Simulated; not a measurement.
# 4-layer 1T-ZrSe2 (AA) in a perpendicular field, part 2 of 3

Aim: how the 4-layer 1T-ZrSe2 (AA) screens a field along its normal, and what the field does to its bands. A positive field points along +c.

Plane-wave DFT, PBE-D3(BJ), built-in PAW (the session's first sound run).

So far. Step 2 (Relaxation): The lattice constant a goes from 3.800 to 3.740 Å.

### 3. Atoms held, field 0, start network

A sawtooth potential applies the field, turning back in the middle of the vacuum. With the dipole correction the typed value is the field outside the slab. The induced dipole is small, so the SCF threshold is tight.

The cell differs from the one that the last finished run ended in (c 77.353 → 39.327 Å).

Contents of input.yaml:

```yaml
crystal:
  lattice:
    - [3.7402117576, 0.0, 0.0]
    - [-1.8701058788, 3.2391183976, 0.0]
    - [0.0, 0.0, 39.327030444]
  atoms:
    - { symbol: Se, position: [0.6666666667, 0.3333333333, 0.228850231] }
    - { symbol: Zr, position: [0.0, 0.0, 0.269557145] }
    - { symbol: Se, position: [0.3333333333, 0.6666666667, 0.3101549345] }
    - { symbol: Se, position: [0.6666666667, 0.3333333333, 0.3826654896] }
    - { symbol: Zr, position: [0.0, 0.0, 0.4232639599] }
    - { symbol: Se, position: [0.3333333333, 0.6666666667, 0.4638548886] }
    - { symbol: Se, position: [0.6666666667, 0.3333333333, 0.5361451114] }
    - { symbol: Zr, position: [0.0, 0.0, 0.5767360401] }
    - { symbol: Se, position: [0.3333333333, 0.6666666667, 0.6173345104] }
    - { symbol: Se, position: [0.6666666667, 0.3333333333, 0.6898450655] }
    - { symbol: Zr, position: [0.0, 0.0, 0.730442855] }
    - { symbol: Se, position: [0.3333333333, 0.6666666667, 0.771149769] }
kpoints:
  mp_grid: { grid: [12, 12, 1] }
  band_path:
    path: [[0, 0, 0], [0.5, 0, 0], [0.33333333, 0.33333333, 0], [0, 0, 0]]
    npoints: 16
hamiltonian:
  xc: pbe
  dispersion: d3bj
scf:
  occupations: { method: fermi_dirac, width: 0.02585 }
  convergence: { dr2_threshold: 1.0e-10 }
efield:
  axis: 3
  dipole_correction: true
  ramp_position: 0.97
  ramp_width: 0.06
  amplitude: 0
output:
  dos: { projected: true, e_range: [-6, 5] }
  bader: true
  write_potential: true
  write_density: true
  volumetric_format: npy
  elf: true
```

Launch:

```bash
$ dft run input.yaml --threads 4 --pin off --max-ram 12288MiB --backend cpu --events-out ev --progress --plain --runs-dir out
```

Numbers of over 12 decimals in the logs are rounded to 6 here.

Log:

```text
[...]
Crystal: 12 atoms, lattice volume = 476.447 Å³
Basis set: ecut = 420 eV, 9359 PW (Γ)
Bands: 106, of which v1, the nominal top of the filled ones, is band 88 counted from 1 (87 counted from 0)
Symmetry: 6 space group operations
k-points: 19 of 144 (time reversal used)
[...]
SCF iter   1: F=—  HF=-60508.512364 eV  |F-HF|=—  |Δ(HF+E_count)|=         —  Δρ=1.10e-3  dr2=3.13e-2  ethr=1.77e-3  p=0.000 e·Å  D=1.97e-13 V/Å  ΔV_dip=-0.00 eV  dr2_dipole=1.15e-8  V_vac-E_F(+/−)=5.25/5.25 eV  ⟨swp⟩=6.3  Hψ=7137  notcnv=0  defer=65
efield: sawtooth ramp at fractional position 0.9700 (set: `efield.ramp_position`, or a place that a band, a saddle search or an elastic batch's reference lends), width 0.0600; the density the first Hamiltonian is built on has a dipole p = 0.000 e·Å; the dipole correction subtracts the counter field D = 1.97e-13 V/Å, which shifts the + side's vacuum level by -0.00 eV against the − side's; the planar-averaged density in the ramp window peaks in size at 8.7e-6 e/Å³
[...]
SCF iter   2: F=—  HF=-60508.508134 eV  |F-HF|=—  |Δ(HF+E_count)|=   4.23e-3  Δρ=6.86e-4  dr2=8.22e-3  ethr=1.78e-5  p=-0.000 e·Å  D=-8.77e-6 V/Å  ΔV_dip=0.00 eV  dr2_dipole=4.59e-8  V_vac-E_F(+/−)=5.40/5.40 eV  ⟨swp⟩=2.0  Hψ=3506  notcnv=0  defer=172
[...]
SCF iter  13: F=-60508.508689 eV  HF=-60508.508689 eV  |F-HF|=2.04e-10  |Δ(HF+E_count)|=  7.28e-12  Δρ=1.91e-8  dr2=6.34e-11  ethr=1.00e-12  p=-0.000 e·Å  D=-5.14e-7 V/Å  ΔV_dip=0.00 eV  dr2_dipole=4.15e-11  V_vac-E_F(+/−)=5.39/5.39 eV  ⟨swp⟩=2.0  Hψ=3709  notcnv=0
SCF 1 converged in 13 iterations: F = -60508.508689 eV  dr2 = 6.34e-11
[...]
NSCF: frozen V_eff on 49 k-points
efield: sawtooth ramp at fractional position 0.9700 (kept from the solve that this one continues, or follows in the run), width 0.0600; the density the first Hamiltonian is built on has a dipole p = -0.000 e·Å; the dipole correction subtracts the counter field D = -5.14e-7 V/Å, which shifts the + side's vacuum level by +0.00 eV against the − side's; the planar-averaged density in the ramp window peaks in size at 3.8e-6 e/Å³
[...]
SCF converged after 13 iterations
Free energy (F): -60508.508689 eV
[...]
Internal energy: -60508.508414 eV  (E = F + TS)
E sigma→0 (E₀):  -60508.508552 eV
Entropy (-TS):   -0.000275 eV (-0.023 meV/atom)
Fermi energy:    3.860929 eV
Dipole field:    D = 0.000005 V/Å  (p = 0.000013 e·Å, saw-weighted, corrected)
Work function:   Φ+ = 5.3857 eV   Φ− = 5.3858 eV
Levels:          The Fermi level and band energies are counted from a zero that moves with the ramp; work functions are not
[...]
--- Band table (eV; the first three rows and the last of 19) ---
  k-point 0: bands = [... 84 lower, 3.7300, 3.7300, 3.7718, 3.7718, 4.7983, 4.7983, 4.8160, 4.8160, ... 14 higher]
  k-point 1: bands = [... 84 lower, 3.3746, 3.4704, 3.5189, 3.6007, 4.8596, 4.8770, 4.8954, 4.8998, ... 14 higher]
  k-point 2: bands = [... 84 lower, 3.0601, 3.1159, 3.1497, 3.4577, 4.7136, 4.7401, 4.7543, 4.7594, ... 14 higher]
  k-point 18: bands = [... 84 lower, 1.6418, 1.6418, 1.7500, 1.9234, 5.6159, 5.6405, 5.6660, 5.6707, ... 14 higher]
--- Bader charges: 12 sites ---
  site symbol  charge [e]  shift [e]
     0     Se     -0.9490     0.0004
     1     Zr      1.8919     0.0009
     2     Se     -0.9431     0.0004
     3     Se     -0.9413     0.0004
     4     Zr      1.8827     0.0009
     5     Se     -0.9413     0.0004
     6     Se     -0.9413     0.0004
     7     Zr      1.8827     0.0009
     8     Se     -0.9413     0.0004
     9     Se     -0.9431     0.0004
    10     Zr      1.8919     0.0009
    11     Se     -0.9489     0.0004
  estimated error of the sums over rays = 9.1e-4 e
```

Elapsed: 70 s, on 4 threads of Intel Xeon Platinum 8375C at 2.90GHz (Ice Lake), shared host; peak memory 2.6 GiB.

In the SCF lines HF is the Harris–Foulkes energy and dr2 the Hartree energy of the density residual, in eV; the loop may stop once dr2 is under the threshold and the program's other checks hold. Hψ counts applications of the Hamiltonian.

This step gave:

```yaml
energy_at_zero_smearing: -60508.5086 eV
dipole_along_the_normal: 1.34e-5 e·Å
gap_along_the_path: 0.1900 eV
smallest_direct_gap_along_the_path: 1.027 eV
ionisation_energy_upper_face: 5.475 eV
electron_affinity_upper_face: 5.285 eV
gap_the_smaller_of_path_and_mesh: 0.1900 eV
```

Running mean over a fixed 2.8 Å (it still follows the layers) of the planar mean; the ramp of the sawtooth is left out. Table of electron's electrostatic potential energy less the Fermi level by z:

```csv
z (Å),electron's electrostatic potential energy less the Fermi level (eV)
4,5.39
5,5.38
6,5.35
7,4.58
8,1.76
9,-2.62
10,-7.10
11,-7.36
12,-3.98
13,0.296
14,0.592
15,-2.48
16,-7.09
17,-7.42
18,-4.26
19,0.193
20,0.589
21,-2.28
22,-7.04
23,-7.45
24,-4.47
25,0.143
26,0.644
27,-2.03
28,-6.94
29,-7.43
30,-4.66
31,0.598
32,3.78
33,5.28
34,5.38
35,5.39
```

The density of states has structure finer than the step of the table below, so its rows give means over 0.2 eV, whole bins alone (the curve runs from -6 to 2.08 eV). Peaks (eV: height): -3.96: 16.3, -3.85: 14.2, -3.66: 21.2, -2.72: 31.0, -2.64: 41.6, -1.45: 13.7, 1.03: 14.0.

Density of states against energy, zero at the Fermi level of the run, which the smearing sets inside the gap; means over each step:

```
energy (eV)  density of states (states/eV a cell)
       -5.2                                     0
       -5.0                                 0.273
       -4.8                                  3.54
       -4.6                                  6.34
       -4.4                                  9.10
       -4.2                                  11.7
       -4.0                                  10.7
       -3.8                                  11.3
       -3.6                                  12.3
       -3.4                                  7.78
       -3.2                                  8.87
       -3.0                                  9.50
       -2.8                                  20.3
       -2.6                                  31.5
       -2.4                                  13.6
       -2.2                                  10.1
       -2.0                                  9.40
       -1.8                                  10.8
       -1.6                                  11.9
       -1.4                                  12.9
       -1.2                                  10.2
       -1.0                                  6.70
       -0.8                                  4.75
       -0.6                                  2.82
       -0.4                                  1.92
       -0.2                                 0.754
        0.0                               0.00840
        0.2                                  1.01
        0.4                                  3.95
        0.6                                  5.47
        0.8                                  6.56
        1.0                                  11.4
        1.2                                  7.28
        1.4                                  5.72
        1.6                                  6.99
        1.8                                  7.54
```

Projected DOS per atom over height of the atomic layer and energy from the Fermi level. Layers: Se Zr Se Se Zr Se Se Zr Se Se Zr Se from below.

Ten even steps from '_' (0.00 states/eV) to '@' (2.14 states/eV), each cell a mean:
```
..**....**....**....**..
__++____++____++____++__
__%%____##____##____%%__
__**____**____**____**__
__--____--____--____--__
________________________
________________________
..__....__....__....__..
--..----..----..----..--
**..**++..++++..++**..**
++..++++::++++::++++..++
==::--==::====::==--::==
@@@@@@%%%%@@@@%%%%@@@@@@
++==++************++==++
++::::--::----::--::::++
##--==--::----::--==--##
--::++++--****--++++::--
::--++==--====--==++--::
......::::::::::::......
________________________
________________________
________________________
```
Columns: height of the atomic layer (Å) from 9 to 30.3 (not evenly spaced); rows upwards: energy from the Fermi level (eV) from -5.96 to 2.05.

The electronic bands at the labelled points (eV, zero at the Fermi level of the run, which the smearing sets inside the gap):

```
  point  band 85  band 86  band 87  band 88  band 89  band 90  band 91  band 92
      Γ    -0.13    -0.13    -0.09    -0.09     0.94     0.94     0.96     0.96
halfway    -1.09    -1.02    -0.92    -0.68     0.57     0.62     0.66     0.68
      M    -1.30    -1.18    -1.15    -1.06     0.10     0.19     0.26     0.29
halfway    -1.96    -1.85    -1.69    -1.55     0.87     0.99     1.11     1.20
      K    -2.22    -2.22    -2.11    -1.94     1.75     1.78     1.81     1.81
halfway    -1.23    -1.12    -1.02    -0.96     1.09     1.15     1.23     1.30
      Γ    -0.13    -0.13    -0.09    -0.09     0.94     0.94     0.96     0.96
```

Valence density in the ca plane at fractional y = 0.000, with atoms of Zr within 0.2 Å of it. It is the smooth field of the valence electrons, not physical close to the nuclei.

Ten steps, logarithmic in the rise over the least value, from '0' (0.0 e/Å³) to '9' (3.9 e/Å³), each cell a mean:
```
00000000000000000012248999842211001123589997
00000000000000000122346888643221111223478875
00000000000000001123444555444332112334445554
00000000000000001234444333444432223444443334
00000000000000001245544333445543223455433334
00000000000000001244544333445443223455433334
00000000000000001234444444444432112344444444
00000000000000000123345777543321111233467764
00000000000000000112347999743211001123589996
00000000000000000011248999852210001123699997
```
Columns run along c (16.0 Å, from fractional 0.05 to 0.45 of the cell), rows up along a (3.7 Å). Atoms in or near the plane, at fractional coordinates: Zr at (0.27, 0.00), Zr at (0.42, 0.00).

Electrostatic potential energy in the ca plane at fractional y = 0.000, with atoms of Zr within 0.2 Å of it. With pseudopotentials it is smooth inside the atoms' cores, unlike the true potential.

Values in eV, 6 rows by 16 columns, each cell a mean:
```
  9   9   9   9   9   9   8   2 -41 -34   4   8   8   3 -39 -36
  9   9   9   9   9   9   8   4  -7  -5   5   8   8   4  -6  -5
  9   9   9   9   9   9   6   2   4   4   2   7   6   2   4   4
  9   9   9   9   9   9   7   3   3   3   3   7   7   3   3   3
  9   9   9   9   9   9   8   4 -17 -13   5   8   8   4 -15 -14
  9   9   9   9   9   9   8   1 -47 -39   4   9   8   2 -44 -42
```
Columns run along c (16.0 Å, from fractional 0.05 to 0.45 of the cell; values clipped at the 3rd and 97th percentile), rows up along a (3.7 Å). Atoms in or near the plane, at fractional coordinates: Zr at (0.27, 0.00), Zr at (0.42, 0.00).

ELF in the ca plane at fractional y = 0.000, with atoms of Zr within 0.2 Å of it. It is the smooth field of the valence electrons, not physical close to the nuclei.

Ten even steps from '0' (0.00) to '9' (0.78), each cell a mean:
```
00000000000000000001118968821100000110397696
00000000000000000123324899523321001332269983
00000000000000012467752333257752003677423323
00000000000000025789985212589984115899742136
00000000000000136899997424799985126999863358
00000000000000135899997323699985116899852247
00000000000000013678874212378873014788631124
00000000000000001245533676335541002454246752
00000000000000000012117999711210000121289995
00000000000000000000019727920000000000495297
```
Columns run along c (16.0 Å, from fractional 0.05 to 0.45 of the cell), rows up along a (3.7 Å). Atoms in or near the plane, at fractional coordinates: Zr at (0.27, 0.00), Zr at (0.42, 0.00).

The gap is 0.19 eV, with the valence edge 5.47 eV and the conduction edge 5.28 eV under the upper vacuum level.

### 4. Atoms held, field 0.03 V/Å

Changes to input.yaml since step 3:

```diff
@@ -34,6 +34,4 @@
   ramp_width: 0.06
-  amplitude: 0
+  amplitude: 0.03
 output:
-  dos: { projected: true, e_range: [-6, 5] }
-  bader: true
   write_potential: true
@@ -41,2 +39 @@
   volumetric_format: npy
-  elf: true
```

Log:

```text
[...]
Crystal: 12 atoms, lattice volume = 476.447 Å³
Basis set: ecut = 420 eV, 9359 PW (Γ)
Bands: 106, of which v1, the nominal top of the filled ones, is band 88 counted from 1 (87 counted from 0)
Symmetry: 6 space group operations
k-points: 19 of 144 (time reversal used)
[...]
k-point 0: bands = [... 84 lower, 3.7255, 3.7255, 3.7785, 3.7785, 4.7935, 4.7935, 4.8126, 4.8126, ... 14 higher]
  k-point 1: bands = [... 84 lower, 3.3738, 3.4669, 3.5246, 3.6012, 4.8552, 4.8745, 4.8812, 4.9209, ... 14 higher]
  k-point 2: bands = [... 84 lower, 3.0575, 3.1206, 3.1497, 3.4584, 4.7090, 4.7362, 4.7429, 4.7796, ... 14 higher]
  k-point 18: bands = [... 84 lower, 1.6418, 1.6471, 1.7497, 1.9247, 5.6119, 5.6381, 5.6533, 5.6900, ... 14 higher]
[key lines of the parts left out:]
SCF converged after 18 iterations
Free energy (F): -60508.509346 eV
Fermi energy:    3.862363 eV
Dipole field:    D = 0.016645 V/Å  (p = 0.043826 e·Å, saw-weighted, corrected)
```

The job ended after 51 s (4 threads; peak memory 2.3 GiB; 3.3 min of CPU time).

The dipole is 0.0438 e·Å, and the gap 0.181 eV.

### 5. Atoms held, field -0.03 V/Å

Changes to input.yaml since step 4:

```diff
@@ -34,3 +34,3 @@
   ramp_width: 0.06
-  amplitude: 0.03
+  amplitude: -0.03
 output:
```

Log:

```text
[...]
Crystal: 12 atoms, lattice volume = 476.447 Å³
Basis set: ecut = 420 eV, 9359 PW (Γ)
Bands: 106, of which v1, the nominal top of the filled ones, is band 88 counted from 1 (87 counted from 0)
Symmetry: 6 space group operations
k-points: 19 of 144 (time reversal used)
[...]
k-point 0: bands = [... 84 lower, 3.7255, 3.7255, 3.7785, 3.7785, 4.7935, 4.7935, 4.8126, 4.8126, ... 14 higher]
  k-point 1: bands = [... 84 lower, 3.3738, 3.4669, 3.5246, 3.6012, 4.8552, 4.8745, 4.8812, 4.9209, ... 14 higher]
  k-point 2: bands = [... 84 lower, 3.0575, 3.1206, 3.1497, 3.4584, 4.7090, 4.7362, 4.7429, 4.7796, ... 14 higher]
  k-point 18: bands = [... 84 lower, 1.6418, 1.6471, 1.7497, 1.9247, 5.6119, 5.6381, 5.6533, 5.6900, ... 14 higher]
[key lines of the parts left out:]
SCF converged after 18 iterations
Free energy (F): -60508.509346 eV
Fermi energy:    3.862363 eV
Dipole field:    D = -0.016645 V/Å  (p = -0.043826 e·Å, saw-weighted, corrected)
```

The job ended after 52 s (4 threads; peak memory 2.2 GiB; 3.4 min of CPU time).

The dipole is -0.0438 e·Å, and the gap 0.181 eV.

### 6. Single point, field 0.15 V/Å

Changes to input.yaml since step 5:

```diff
@@ -34,3 +34,3 @@
   ramp_width: 0.06
-  amplitude: -0.03
+  amplitude: 0.15
 output:
```

Log:

```text
[...]
Crystal: 12 atoms, lattice volume = 476.447 Å³
Basis set: ecut = 420 eV, 9359 PW (Γ)
Bands: 106, of which v1, the nominal top of the filled ones, is band 88 counted from 1 (87 counted from 0)
Symmetry: 6 space group operations
k-points: 19 of 144 (time reversal used)
[...]
k-point 0: bands = [... 84 lower, 3.7077, 3.7077, 3.8296, 3.8296, 4.7351, 4.7351, 4.7860, 4.7860, ... 14 higher]
  k-point 1: bands = [... 84 lower, 3.3603, 3.4521, 3.5722, 3.6081, 4.7970, 4.8451, 4.9013, 4.9902, ... 14 higher]
  k-point 2: bands = [... 84 lower, 3.0448, 3.1499, 3.1647, 3.4684, 4.6521, 4.7063, 4.7626, 4.8484, ... 14 higher]
  k-point 18: bands = [... 84 lower, 1.6649, 1.6876, 1.7466, 1.9420, 5.5601, 5.6106, 5.6672, 5.7577, ... 14 higher]
[key lines of the parts left out:]
SCF converged after 18 iterations
Free energy (F): -60508.525260 eV
Fermi energy:    3.870582 eV
Dipole field:    D = 0.084515 V/Å  (p = 0.222530 e·Å, saw-weighted, corrected)
```

The job ended after 52 s (4 threads; peak memory 2.3 GiB).

The dipole is 0.223 e·Å, and the gap 0.101 eV.

### 7. Atoms held, field 0.25 V/Å

Changes to input.yaml since step 6:

```diff
@@ -34,3 +34,3 @@
   ramp_width: 0.06
-  amplitude: 0.15
+  amplitude: 0.25
 output:
```

Log:

```text
[...]
Crystal: 12 atoms, lattice volume = 476.447 Å³
Basis set: ecut = 420 eV, 9359 PW (Γ)
Bands: 106, of which v1, the nominal top of the filled ones, is band 88 counted from 1 (87 counted from 0)
Symmetry: 6 space group operations
k-points: 19 of 144 (time reversal used)
[...]
k-point 0: bands = [... 84 lower, 3.7070, 3.7070, 3.8546, 3.8546, 4.7042, 4.7042, 4.7791, 4.7791, ... 14 higher]
  k-point 1: bands = [... 84 lower, 3.3497, 3.4515, 3.5963, 3.6132, 4.7656, 4.8381, 4.9096, 4.9896, ... 14 higher]
  k-point 2: bands = [... 84 lower, 3.0440, 3.1500, 3.1880, 3.4759, 4.6206, 4.6991, 4.7709, 4.8783, ... 14 higher]
  k-point 18: bands = [... 84 lower, 1.6799, 1.7142, 1.7451, 1.9538, 5.5301, 5.6033, 5.6753, 5.7871, ... 14 higher]
[key lines of the parts left out:]
SCF converged after 19 iterations
Free energy (F): -60508.555135 eV
Fermi energy:    3.869906 eV
Dipole field:    D = 0.142535 V/Å  (p = 0.375296 e·Å, saw-weighted, corrected)
```

Elapsed: 53 s, on 4 threads; peak memory 2.3 GiB.

The dipole is 0.375 e·Å, and the gap 0.054 eV.

### 8. Atoms held, field -0.25 V/Å

Changes to input.yaml since step 7:

```diff
@@ -34,4 +34,6 @@
   ramp_width: 0.06
-  amplitude: 0.25
+  amplitude: -0.25
 output:
+  dos: { projected: true, e_range: [-6, 5] }
+  bader: true
   write_potential: true
@@ -39 +41,2 @@
   volumetric_format: npy
+  elf: true
```

Log:

```text
[...]
Crystal: 12 atoms, lattice volume = 476.447 Å³
Basis set: ecut = 420 eV, 9359 PW (Γ)
Bands: 106, of which v1, the nominal top of the filled ones, is band 88 counted from 1 (87 counted from 0)
Symmetry: 6 space group operations
k-points: 19 of 144 (time reversal used)
[...]
0     Se     -0.9341     0.0004
     1     Zr      1.8912     0.0009
     2     Se     -0.9447     0.0004
     3     Se     -0.9382     0.0004
     4     Zr      1.8825     0.0009
     5     Se     -0.9436     0.0004
     6     Se     -0.9388     0.0004
     7     Zr      1.8824     0.0009
     8     Se     -0.9447     0.0004
     9     Se     -0.9399     0.0004
    10     Zr      1.8903     0.0009
    11     Se     -0.9624     0.0004
  estimated error of the sums over rays = 9.6e-4 e
[key lines of the parts left out:]
SCF converged after 19 iterations
Free energy (F): -60508.555135 eV
Fermi energy:    3.869906 eV
Dipole field:    D = -0.142535 V/Å  (p = -0.375295 e·Å, saw-weighted, corrected)
```

Wall time 77 s (4 threads); peak memory 2.5 GiB.

The dipole is -0.375 e·Å, and the gap 0.054 eV.

[end of part 2 of 3]

[Logs are printed without paths, hosts, clocks, repeated set-up lines and the standing remarks that a program may print on its own settings, such as how far it seeks lower states.]

[Hosts, paths, dates, database ids (printed as entryN), source tags and the programs' standing remarks are cut or masked in the printed files.]

[Maps of the electrostatic potential energy from the program leave out the sawtooth potential of an applied field or a dipole correction, so their vacuum need not be flat; planar profiles and work functions include it.]

[The density of states shown here was stored with 400 of the rows of the run's finer table, so its peaks can read low, often by over a quarter, or be missed, and its means over a window can be off by a tenth or more.]
